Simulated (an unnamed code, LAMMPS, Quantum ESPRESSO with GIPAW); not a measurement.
# Melt-quench, DFT and GIPAW on a model silicate glass

Which local units give which NMR lines? A small periodic model is made and every site computed. The system is a silicate glass of 30 atoms, Si5Ba3Li6O16.

## (1) A classical quench

A disordered network takes many picoseconds of dynamics to form, which is cheap only with a classical potential.

5 SiO2, 3 Li2O and 3 BaO are placed at random in a cube, melted at 3000 K and cooled at 20 K/ps under a pair potential with partial charges, then annealed from 600 K and put through a short minimisation. The parameters are a working set for making starting structures, not a validated force field for this composition.

The input, glass.data:

```
glass

30 atoms
4 atom types

0 7.4350 xlo xhi
0 7.4350 ylo yhi
0 7.4350 zlo zhi

Masses

1 28.085 # Si
2 137.327 # Ba
3 6.940 # Li
4 15.999 # O

Atoms # charge

1 1 2.4000 2.6368 5.8805 4.3808
2 1 2.4000 4.4911 0.8508 1.4649
3 1 2.4000 4.6069 5.0607 0.8908
4 1 2.4000 5.8071 1.9258 6.0091
5 1 2.4000 3.6967 1.3598 3.0989
6 2 1.2000 1.5212 6.7229 1.4794
7 2 1.2000 5.7168 2.1664 1.9002
8 2 1.2000 7.2202 4.1605 2.5007
9 3 0.6000 4.6751 4.9700 2.8594
10 3 0.6000 6.5436 5.6562 3.2665
11 3 0.6000 0.8377 4.0872 0.7946
12 3 0.6000 2.7184 3.5135 2.9854
13 3 0.6000 0.4051 1.5845 1.7041
14 3 0.6000 2.2903 5.2364 6.9033
15 4 -1.2000 5.0759 3.3053 3.3877
16 4 -1.2000 5.4673 0.6806 7.3882
17 4 -1.2000 2.6973 1.8224 6.7219
18 4 -1.2000 0.8078 0.3724 5.0160
19 4 -1.2000 6.6530 6.8941 5.7126
20 4 -1.2000 4.1044 3.3195 1.1166
21 4 -1.2000 0.5457 5.1580 6.2207
22 4 -1.2000 4.2869 4.8481 6.5681
23 4 -1.2000 3.4823 6.7661 2.9880
24 4 -1.2000 1.0538 0.5151 7.0418
[... 3 lines left out ...]
28 4 -1.2000 6.8642 2.0633 3.4653
29 4 -1.2000 6.4136 5.1803 0.0640
30 4 -1.2000 1.2097 4.9064 3.5479
```

The input, in.glass:

```
units metal
atom_style charge
boundary p p p
read_data glass.data
pair_style hybrid/overlay coul/dsf 0.25 8.0 pedone 5.5
pair_coeff * * coul/dsf
pair_coeff 1 1 pedone 0 1 1 20 # Si-Si
pair_coeff 1 2 pedone 0 1 1 20 # Si-Ba
pair_coeff 1 3 pedone 0 1 1 20 # Si-Li
pair_coeff 1 4 pedone 0.340554 2.0067 2.1 1 # Si-O
pair_coeff 2 2 pedone 0 1 1 20 # Ba-Ba
pair_coeff 2 3 pedone 0 1 1 20 # Ba-Li
pair_coeff 2 4 pedone 0.065011 1.547596 3.39341 5 # Ba-O
pair_coeff 3 3 pedone 0 1 1 20 # Li-Li
pair_coeff 3 4 pedone 0.001114 3.429506 2.68136 1 # Li-O
pair_coeff 4 4 pedone 0.042395 1.379316 3.618701 22 # O-O
neigh_modify every 1 delay 0 check yes one 4000
minimize 1e-6 1e-6 300 3000
reset_timestep 0
timestep 0.001
velocity all create 3000 254 mom yes rot yes
thermo_style custom step temp pe press vol density
thermo 5000
fix 1 all nvt temp 3000 3000 0.1
run 20000
unfix 1
timestep 0.002
thermo 5625
dump 1 all custom 13500 quench.dump id type xs ys zs
dump_modify 1 sort id
fix 2 all nvt temp 3000 300 0.1
run 67500
unfix 2
undump 1
thermo 2500
fix 3 all npt temp 600 300 0.1 iso 1.0 1.0 1.0
run 15000
unfix 3
fix 4 all box/relax iso 0.0
minimize 1e-10 1e-8 2000 20000
write_dump all custom final.dump id type xs ys zs modify sort id
```

Run with:

```
$ lmp -in in.glass -log none -nocite
```

Numbers of over 12 decimals in the logs are rounded to 6 here.

Output:

```text
LAMMPS
  orthogonal box = (0 0 0) to (7.435 7.435 7.435)
  30 atoms
   Step          Temp          E_pair         E_mol          TotEng         Press
         0   0             -131.61455      0             -131.61455      378481.08
       137   0             -342.40617      0             -342.40617      594.96558
137 steps with 30 atoms
Minimization stats:
  Stopping criterion = linesearch alpha is zero
  Energy initial, next-to-last, final =
     -131.614554436398  -342.406167014376  -342.406167014376
   Step          Temp          PotEng         Press          Volume        Density
         0   3000          -342.40617      29820.339      411.00104      3.4343171
      5000   2575.8722     -331.99421      83994.077      411.00104      3.4343171
     10000   3772.8446     -329.45903      14523.964      411.00104      3.4343171
     15000   2604.0017     -331.45682      51441.664      411.00104      3.4343171
     20000   2955.2429     -331.35762      75465.066      411.00104      3.4343171
20000 steps with 30 atoms
   Step          Temp          PotEng         Press          Volume        Density
     20000   2955.2429     -331.35762      75465.066      411.00104      3.4343171
     22500   2590.6556     -334.03482      26171.004      411.00104      3.4343171
     28125   3493.9714     -330.9204       100042.93      411.00104      3.4343171
     33750   2767.6357     -331.49516      74339.468      411.00104      3.4343171
     39375   2190.9548     -332.08202      17878.571      411.00104      3.4343171
     45000   2287.4136     -336.39374      47296.375      411.00104      3.4343171
     50625   1698.9997     -335.9947       5375.4119      411.00104      3.4343171
     56250   1605.5712     -338.8205      -9184.365       411.00104      3.4343171
     61875   1287.4534     -338.9721      -1565.5825      411.00104      3.4343171
     67500   1152.5074     -340.96089     -14036.335      411.00104      3.4343171
     73125   903.76131     -340.87687     -21653.036      411.00104      3.4343171
     78750   610.46044     -341.9166      -24462.013      411.00104      3.4343171
     84375   376.2597      -342.97801     -27155.612      411.00104      3.4343171
     87500   208.59633     -343.45271     -62878.878      411.00104      3.4343171
67500 steps with 30 atoms
   Step          Temp          PotEng         Press          Volume        Density
     87500   208.59633     -343.45271     -62878.878      411.00104      3.4343171
     90000   629.19501     -343.43018     -12686.107      386.81239      3.6490762
     92500   425.90056     -342.8664       7753.4742      373.24016      3.7817686
     95000   385.66631     -343.23608     -10887.96       395.18062      3.5718045
     97500   430.66038     -343.78068     -24306.996      390.53333      3.6143084
    100000   378.3041      -344.19757     -2803.2416      379.16585      3.7226662
    102500   364.00581     -344.67728      7599.4428      377.04712      3.7435848
15000 steps with 30 atoms
WARNING: Energy due to 1 extra global DOFs will be included in minimizer energies
   Step          Temp          PotEng         Press          Volume        Density
    102500   364.00581     -344.67728      7599.4428      377.04712      3.7435848
    102648   364.00581     -345.34732      3872.9628      375.93283      3.7546811
148 steps with 30 atoms
Minimization stats:
  Stopping criterion = energy tolerance
  Energy initial, next-to-last, final =
     -344.677278073039  -345.347316481564  -345.347316512277
```

## (2) Relaxing the model

Shieldings move by ppm for hundredths of an ångström, so the atoms must first be relaxed by DFT. The volume is held at that of the quench.

This step: DFT, PBEsol, plane-wave PAW, default files, scalar-relativistic, relaxation (unnamed code).

The input, input.yaml:

```yaml
crystal:
  lattice:
    - [7.2172223569, 0.0, 0.0]
    - [0.0, 7.2172223569, 0.0]
    - [0.0, 0.0, 7.2172223569]
  atoms:
    - { symbol: Si, position: [0.194828, 0.329587, 0.316511] }
    - { symbol: Si, position: [0.047774, 0.711932, 0.295272] }
    - { symbol: Si, position: [0.008802, 0.818363, 0.880333] }
    - { symbol: Si, position: [0.74701, 0.0014, 0.447899] }
    - { symbol: Si, position: [0.475883, 0.454748, 0.987736] }
    - { symbol: Ba, position: [0.660199, 0.477488, 0.486494] }
    - { symbol: Ba, position: [0.923307, 0.292373, 0.962673] }
    - { symbol: Ba, position: [0.438579, 0.919693, 0.095867] }
    - { symbol: Li, position: [0.665963, 0.727811, 0.814981] }
    - { symbol: Li, position: [0.354209, 0.810408, 0.647534] }
    - { symbol: Li, position: [0.115562, 0.032299, 0.521235] }
    - { symbol: Li, position: [0.340776, 0.159004, 0.715639] }
    - { symbol: Li, position: [0.667655, 0.073084, 0.777849] }
    - { symbol: Li, position: [0.208991, 0.563814, 0.634309] }
    - { symbol: O, position: [0.16582, 0.953216, 0.792875] }
    - { symbol: O, position: [0.289865, 0.328197, 0.510985] }
    - { symbol: O, position: [0.412602, 0.600986, 0.82856] }
    - { symbol: O, position: [0.085647, 0.743672, 0.079059] }
    - { symbol: O, position: [0.225372, 0.752879, 0.416494] }
    - { symbol: O, position: [0.02397, 0.483578, 0.318694] }
    - { symbol: O, position: [0.959024, 0.643102, 0.75272] }
    - { symbol: O, position: [0.645623, 0.553473, 0.083398] }
    - { symbol: O, position: [0.821379, 0.921421, 0.926795] }
    - { symbol: O, position: [0.525967, 0.267721, 0.88326] }
    - { symbol: O, position: [0.655614, 0.124718, 0.296272] }
    - { symbol: O, position: [0.594316, 0.903694, 0.580551] }
    - { symbol: O, position: [0.134765, 0.132089, 0.255421] }
    - { symbol: O, position: [0.863265, 0.135221, 0.581249] }
    - { symbol: O, position: [0.874086, 0.82882, 0.370396] }
    - { symbol: O, position: [0.321795, 0.410702, 0.144681] }
  symmetry: { detect: false }
kpoints:
  mp_grid: { grid: [2, 2, 2] }
scf:
  occupations: { method: fermi_dirac, width: 0.05 }
hamiltonian:
  xc: pbesol
output:
  forces: true
  stress: true
relax:
  f_tol: 0.04
  max_steps: 100
  escape_saddle: false
```

Run with:

```
$ dft run input.yaml --threads 4 --pin off --max-ram 8192MiB --backend cpu --events-out ev --progress --plain --runs-dir out
```

Output:

```text
Warning: output.stress: scf.convergence.dr2_threshold = 1e-7 eV (the SCF's general default) is looser than the 3e-9 eV advised for a printed stress (1e-10 eV for each atom of the cell: 30). What an SCF threshold leaves in a stress goes as its square root, and in the free energy as the threshold itself, and one threshold admits the most on a small cell: [figures from the program's tests cut] Every solve of this run an [...]
Engine: dft, aarch64-unknown-linux-gnu
Pseudopotentials: kind: paw
Pseudopotential: Si, paw, valence charge 4, recommended cutoff 420 eV (normal), Si.paw
Pseudopotential: Ba, paw, valence charge 10, recommended cutoff 420 eV (normal), Ba.paw
Pseudopotential: Li, paw, valence charge 3, recommended cutoff 420 eV (normal), Li.paw
Pseudopotential: O, paw, valence charge 6, recommended cutoff 420 eV (normal), O.paw
Functional definition: PBEsol
  exchange = pbesol_x
  correlation = pbesol_c
Crystal: 30 atoms, lattice volume = 375.933 Å³
Basis set: ecut = 420 eV, 7249 PW (Γ), exchange–correlation on 100×100×100 points (8 copies of the dense FFT grid, shifted against one another)
Bands: 112, of which v1, the nominal top of the filled ones, is band 82 counted from 1 (81 counted from 0)
Symmetry: 1 space group operations
k-points: 8
Non-local potential: Si, projectors of the file, l = 0: 2, l = 1: 2, l = 2: 2
Non-local potential: Ba, projectors of the file, l = 0: 3, l = 1: 2, l = 2: 2, l = 3: 2
Non-local potential: Li, projectors of the file, l = 0: 3, l = 1: 2, l = 2: 1
Non-local potential: O, projectors of the file, l = 0: 2, l = 1: 2, l = 2: 1
PAW form: soft (Blöchl's): semilocal exchange-correlation on the pseudo side does not see the compensation charge
PAW frozen core: Si, regenerated for the run's functional, and the local potential with it (the file was generated under x = pbe(κ = 0.804, μ = 0.219515), c = pbe(β = 0.066725))
PAW frozen core: Ba, regenerated for the run's functional, and the local potential with it (the file was generated under x = pbe(κ = 0.804, μ = 0.219515), c = pbe(β = 0.066725))
PAW frozen core: O, regenerated for the run's functional, and the local potential with it (the file was generated under x = pbe(κ = 0.804, μ = 0.219515), c = pbe(β = 0.066725))
PAW one-centre angular grid: Si, 110 points (default); XC on 64 Gauss nodes
PAW one-centre angular grid: Ba, 194 points (default); XC on 64 Gauss nodes
PAW one-centre angular grid: Li, 110 points (default); XC on 64 Gauss nodes
PAW one-centre angular grid: O, 110 points (default); XC on 64 Gauss nodes
Initial density: superposition of atomic densities (neutral atoms: chi_scale 0, normalization atom), corrected by the library's trained network
Initial wavefunctions: pseudopotential atomic-orbital guess
Functional: x = pbesol(κ = 0.804, μ = 0.123457), c = pbesol(β = 0.046)
SCF iter   1: F=—  HF=-30924.303815 eV  |F-HF|=—  |Δ(HF+E_count)|=         —  Δρ=1.21e-2  dr2=4.62e-1  ethr=1.77e-3  ⟨swp⟩=7.1  Hψ=4557  notcnv=0  defer=97
preconditioner: auto → Resta (q_TF=auto, 2.376 Å⁻¹)  ε∞=3.6  [insulator: Δε(μ)=3.832 eV  Ē_g=14.232 eV  σ=0.050 eV  W_gap=1.00  n_scr=80 (ndim 8)  ℏωp=23.1 eV  f_vac=0.020  D(μ)=0.00/eV (n_scr^D=0)  ε∞_Penn≈3.6]
SCF iter   2: F=—  HF=-30924.175028 eV  |F-HF|=—  |Δ(HF+E_count)|=   1.29e-1  Δρ=2.45e-3  dr2=1.14e-2  ethr=2.82e-4  ⟨swp⟩=2.2  Hψ=1600  notcnv=0  defer=185
SCF iter   3: F=—  HF=-30924.172832 eV  |F-HF|=—  |Δ(HF+E_count)|=   2.20e-3  Δρ=9.39e-4  dr2=3.04e-3  ethr=6.96e-6  ⟨swp⟩=2.0  Hψ=1255  notcnv=0  defer=185
SCF iter   4: F=—  HF=-30924.173220 eV  |F-HF|=—  |Δ(HF+E_count)|=   3.88e-4  Δρ=5.21e-4  dr2=8.78e-4  ethr=1.86e-6  ⟨swp⟩=2.0  Hψ=1095  notcnv=0  defer=185
SCF iter   5: F=—  HF=-30924.173173 eV  |F-HF|=—  |Δ(HF+E_count)|=   4.66e-5  Δρ=1.01e-4  dr2=4.69e-5  ethr=5.35e-7  ⟨swp⟩=2.0  Hψ=1287  notcnv=0  defer=185
[...]
relax step  18: F+E_penalty+E_count = -30926.20029606 eV  Δ(F+E_penalty+E_count) = -7.497e-4 eV  max|allowed force component| = 3.655e-2 eV/Å  Δτ_max = 0.0435 Å  (7 SCF iters, accepted)
SCF converged after 7 iterations
Free energy (F): -30926.200296 eV
Harris-Foulkes:  -30926.200296 eV  (|F-HF|=2.04e-8)
Internal energy: -30926.200296 eV  (E = F + TS)
E sigma→0 (E₀):  -30926.200296 eV
Fermi energy:    7.387900 eV
--- Per-component energies (eV) ---
  E_band       = -790.403696
  E_kinetic    = 3701.808268
  E_local      = -8157.356560  (includes V_loc(G=0)·N_el)
  E_nonlocal   = 871.332063
  E_hartree    = 2906.834546
  E_xc         = -2024.048570
  E_vxc        = -2246.638311  (∫ρ·V_xc dr)
  E_paw        = -20478.688740  (= ΣΔE_a)
  E_vpaw       = -773.257772  (= ΣTr[D̂ρ^β])
  E_aug_tail   = 0.039927  (compensation charges beyond the density's cutoff)
  E_ewald      = -7747.297940
  E_core_change = 1.176709  (= ΣΔE_core)
  E_smearing   = -0.000000  (= −TS)
  E_closure    = -0.000000  (closes the sum)
  Σ components = -30926.200296   (vs F -30926.200296, Δ=0.00e0)
--- Forces (eV/Å), atoms counted from 1 ---
  atom   1  Si     0.02039500    -0.00233432     0.00062832
  atom   2  Si     0.00601843     0.01447548     0.02467119
  atom   3  Si    -0.01675043     0.01882024     0.01747434
  atom   4  Si    -0.01960409     0.01139545     0.00750935
  atom   5  Si     0.01336251     0.03061621     0.00378755
  atom   6  Ba    -0.00863023     0.00263075     0.00494363
  atom   7  Ba    -0.03655219    -0.00597085    -0.03466740
  atom   8  Ba     0.00780124    -0.00314297     0.00207915
  atom   9  Li    -0.00654298    -0.00270802     0.00212515
  atom  10  Li    -0.00083110     0.00092734     0.00114840
  atom  11  Li    -0.00895632    -0.01714119     0.00849210
  atom  12  Li     0.00637731     0.00617759    -0.00878994
  atom  13  Li     0.00276783     0.00580136     0.00919749
  atom  14  Li    -0.00009344     0.00134053    -0.00219773
[...]
atom  26  O     -0.00633535     0.00200548     0.00906138
  atom  27  O      0.01171448     0.01617881    -0.00370697
  atom  28  O      0.00910171    -0.00794876    -0.00384477
  atom  29  O      0.01371735     0.00030780    -0.03124727
  atom  30  O     -0.01748135    -0.01838620    -0.00614630
  max |Σ_I F_I| component: 3.10e-5 eV/Å
--- Stress (GPa, compression-positive) ---
       -0.067995       2.007109       2.693129
        2.007110      -1.891648       0.748548
        2.693127       0.748548      -1.418288
  P = ⅓ Tr σ = -1.1260 GPa (-11.260 kbar)
--- Relaxed structure (18 steps of the walk, 16 accepted, 0 SCFs on fresh bases) ---
  F+E_penalty+E_count = -30926.20029606 eV   max|allowed force component| = 3.655e-2 eV/Å
  atoms:
    - { symbol: Si, position: [0.198119, 0.344266, 0.314333] }
    - { symbol: Si, position: [0.044711, 0.722457, 0.309892] }
    - { symbol: Si, position: [0.013184, 0.815729, 0.881586] }
    - { symbol: Si, position: [0.737466, 0.020448, 0.438826] }
    - { symbol: Si, position: [0.478994, 0.442356, 0.970996] }
    - { symbol: Ba, position: [0.660848, 0.463353, 0.447063] }
    - { symbol: Ba, position: [0.910940, 0.267492, 0.988445] }
    - { symbol: Ba, position: [0.413837, 0.948462, 0.120557] }
    - { symbol: Li, position: [0.708337, 0.678842, 0.873802] }
    - { symbol: Li, position: [0.367413, 0.809880, 0.650256] }
    - { symbol: Li, position: [0.089281, 0.023946, 0.527465] }
    - { symbol: Li, position: [0.370918, 0.156636, 0.674348] }
    - { symbol: Li, position: [0.675235, 0.057406, 0.759750] }
    - { symbol: Li, position: [0.196375, 0.545022, 0.654920] }
    - { symbol: O, position: [0.173950, 0.953088, 0.793731] }
    - { symbol: O, position: [0.307860, 0.352165, 0.508157] }
    - { symbol: O, position: [0.434716, 0.600078, 0.812517] }
    - { symbol: O, position: [0.092729, 0.771868, 0.095886] }
    - { symbol: O, position: [0.216173, 0.772779, 0.439922] }
    - { symbol: O, position: [0.014220, 0.491707, 0.319426] }
    - { symbol: O, position: [0.973587, 0.615751, 0.782336] }
    - { symbol: O, position: [0.660576, 0.519583, 0.081423] }
    - { symbol: O, position: [0.812173, 0.914860, 0.913851] }
    - { symbol: O, position: [0.516197, 0.238549, 0.876699] }
    - { symbol: O, position: [0.682822, 0.141408, 0.258554] }
    - { symbol: O, position: [0.550886, 0.956800, 0.551552] }
    - { symbol: O, position: [0.128393, 0.139939, 0.262994] }
    - { symbol: O, position: [0.855478, 0.148863, 0.582903] }
    - { symbol: O, position: [0.849376, 0.819559, 0.382096] }
    - { symbol: O, position: [0.313853, 0.422203, 0.131455] }
```

It took 65 s on 4 threads of Arm Neoverse V2, shared host; peak memory 1.3 GiB; 4.1 min of CPU time.

The steps of the relaxation:

| step | energy less that of the first step (eV) | largest force component (eV/Å) |
| --- | --- | --- |
| 1 | 0.0000 | 2.6909 |
| 2 | -1.2012 | 1.4729 |
| 3 | -1.6964 | 0.6464 |
| 4 | -1.7341 | 1.1554 |
| 5 | -1.8535 | 0.4507 |
| 6 | -1.9251 | 0.2420 |
| 7 | -1.9597 | 0.3951 |
| 8 | -1.9178 | 0.9192 |
| 9 | -2.0076 | 0.1067 |
| 10 | -2.0164 | 0.1619 |
| 11 | -2.0196 | 0.1299 |
| 12 | -2.0223 | 0.0834 |
| 13 | -2.0240 | 0.0430 |
| 14 | -2.0246 | 0.0415 |
| 15 | -2.0250 | 0.0424 |
| 16 | -2.0247 | 0.0832 |
| 17 | -2.0264 | 0.0284 |
| 18 | -2.0271 | 0.0366 |

Relaxation steps 8, 16 were tried and not accepted.

The atoms that moved most (Å):

| atom | dx | dy | dz | length |
| --- | --- | --- | --- | --- |
| Li9 | 0.306 | -0.353 | 0.425 | 0.631 |
| O26 | -0.313 | 0.383 | -0.209 | 0.538 |
| Li12 | 0.218 | -0.017 | -0.298 | 0.369 |
| O25 | 0.196 | 0.120 | -0.272 | 0.357 |
| Ba8 | -0.179 | 0.208 | 0.178 | 0.327 |
| O21 | 0.105 | -0.197 | 0.214 | 0.309 |
| Ba6 | 0.005 | -0.102 | -0.285 | 0.302 |
| Ba7 | -0.089 | -0.180 | 0.186 | 0.274 |

The relaxed structure:

```xyz
30
Lattice="7.2172 0.0000 0.0000 0.0000 7.2172 0.0000 0.0000 0.0000 7.2172" Properties=species:S:1:pos:R:3 pbc="T T T"
Si    1.4299    2.4846    2.2686
Si    0.3227    5.2141    2.2366
Si    0.0952    5.8873    6.3626
Si    5.3225    0.1476    3.1671
Si    3.4570    3.1926    7.0079
Ba    4.7695    3.3441    3.2266
Ba    6.5745    1.9305    7.1338
Ba    2.9868    6.8453    0.8701
Li    5.1122    4.8994    6.3064
Li    2.6517    5.8451    4.6930
Li    0.6444    0.1728    3.8068
Li    2.6770    1.1305    4.8669
Li    4.8733    0.4143    5.4833
Li    1.4173    3.9335    4.7267
O     1.2554    6.8786    5.7285
O     2.2219    2.5417    3.6675
O     3.1374    4.3309    5.8641
O     0.6692    5.5707    0.6920
O     1.5602    5.5773    3.1750
O     0.1026    3.5488    2.3054
O     7.0266    4.4440    5.6463
O     4.7675    3.7499    0.5877
O     5.8616    6.6028    6.5955
O     3.7255    1.7217    6.3273
O     4.9281    1.0206    1.8660
O     3.9759    6.9054    3.9807
O     0.9266    1.0100    1.8981
O     6.1742    1.0744    4.2069
O     6.1301    5.9149    2.7577
O     2.2651    3.0471    0.9487
```

(Part 1 of 3 ends here.)

[Banner, clock, file and message-heading lines were taken out of the pw.x and gipaw.x logs.]

[Logs are printed without paths, hosts, clocks, repeated set-up lines and the standing remarks that a program may print on its own settings, such as how far it seeks lower states.]

[Hosts, paths, dates, database ids (printed as entryN), source tags and the programs' standing remarks are cut or masked in the printed files.]

[Where a shifted k mesh is named, it is that of the shielding runs; field gradients and relaxations by the unnamed code can have run on the unshifted mesh.]

[This study's Quantum ESPRESSO runs used a patched development version (8.0dev).]
